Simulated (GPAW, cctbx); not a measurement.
## By hand: from a DFT structure factor to an extinction distance in Ge

Ge, Fd-3m (no. 227, origin choice 1), a = 5.6579 Å, b = 5.6579 Å, c = 5.6579 Å, α = 90.00°, β = 90.00°, γ = 90.00°.

| atom | mult. | x | y | z |
| --- | --- | --- | --- | --- |
| Ge1 | 8 | 1/2 | 0 | 0 |

The cell is fixed at the measured lattice constants.

A DFT run (GPAW, PBE, 700 eV, 8×8×8 k-points, Fermi–Dirac width 0.01 eV) gives the static X-ray structure factor of 111 as 155.711 e for the conventional cell; superposed free atoms give 154.966 e. **Problem.** Find the Fourier component V of the crystal potential and the two-beam extinction distance at 300 kV in both cases, then the holographic phase shift per nanometre.

### 1. Geometry

The cell volume is Ω = 181.12 Å³ and d(111) = 3.2666 Å, so g = 1/d = 0.3061 Å⁻¹.

### 2. The nuclei

Electrons feel nuclei as well as electrons, so the nuclear charges are summed with the same phases.

Phase sums Σ exp(2πi h·x), turned so that the total is real and positive: Ge +5.657. Then F_Z = 32 × (+5.657) = 181.02 e. The electron term has the same sign for this reflection.

### 3. Mott–Bethe

Poisson's equation, term by term, gives V = (e/4πε₀)(F_Z − F)/(πΩg²), with e/4πε₀ = 14.3996 V Å.

The prefactor is 14.3996 × 3.2666²/(π × 181.12) = 0.27004 V per electron. Free atoms: (181.02 − 154.966) × 0.27004 = 7.035 V. Crystal: (181.02 − 155.711) × 0.27004 = 6.834 V. F changes by +0.48 % and V by -2.9 %: the same 0.75 e is measured against F_Z − F = 26.1 e in place of F = 155.0 e.

### 4. Extinction distance

In the two-beam case ξ = 1/(λU) with U = 2γm₀eV/h², that is ξ = 150.41 V Å²/(γλV).

At 300 kV, λ = 0.01969 Å and γ = 1.5871. Free atoms: ξ = 684 Å. Crystal: ξ = 704 Å. The thickness fringes go as sin²(πt/ξ), so the two patterns slip by a quarter of a period when t|1/ξ₁ − 1/ξ₀| = 1/4, at t ≈ 598 nm. Thermal motion, absorption and many-beam coupling, left out here, change a real pattern.

### 5. Phase shift

A slab run (normal [001], unrelaxed) gives a mean inner potential of 14.53 V; free atoms give 15.55 V. The phase shift is φ = C_E V₀ t, with C_E = (2π/λE)(E + m₀c²)/(E + 2m₀c²).

C_E = 6.526 × 10⁻³ rad/(V nm). The shift is 0.0949 rad/nm in the crystal and 0.1015 rad/nm for free atoms. A sample 50 nm thick gives φ = 4.74 rad; read with the free-atom value it would seem 46.7 nm thick.

### 6. Answer

V(111) is 6.83 V against 7.04 V, and ξ is 704 against 684 Å. The phase shift is 0.095 rad/nm, and free atoms would misjudge a thickness by -7 %. Limits: static atoms, two beams.

What the underlying runs cost (Ge), on shared hosts:

| program | run | level | atoms | k-mesh | cutoff | hardware | wall time |
| --- | --- | --- | --- | --- | --- | --- | --- |
| GPAW | SCF and density | PBE | 2 | 8×8×8 | 700 eV | 4 MPI ranks of Arm Neoverse V2 | 4.3 s |
| cctbx | structure factors | – | – | – | – | 1 thread of Arm Neoverse V2 | 0.26 s |
| GPAW | slab of the crystal | PBE | – | 4×4×1 | 500 eV | 4 MPI ranks of Arm Neoverse V2 | 64 s |

Each time is that of one step. Some steps read the files of earlier runs, which need not all be listed here.
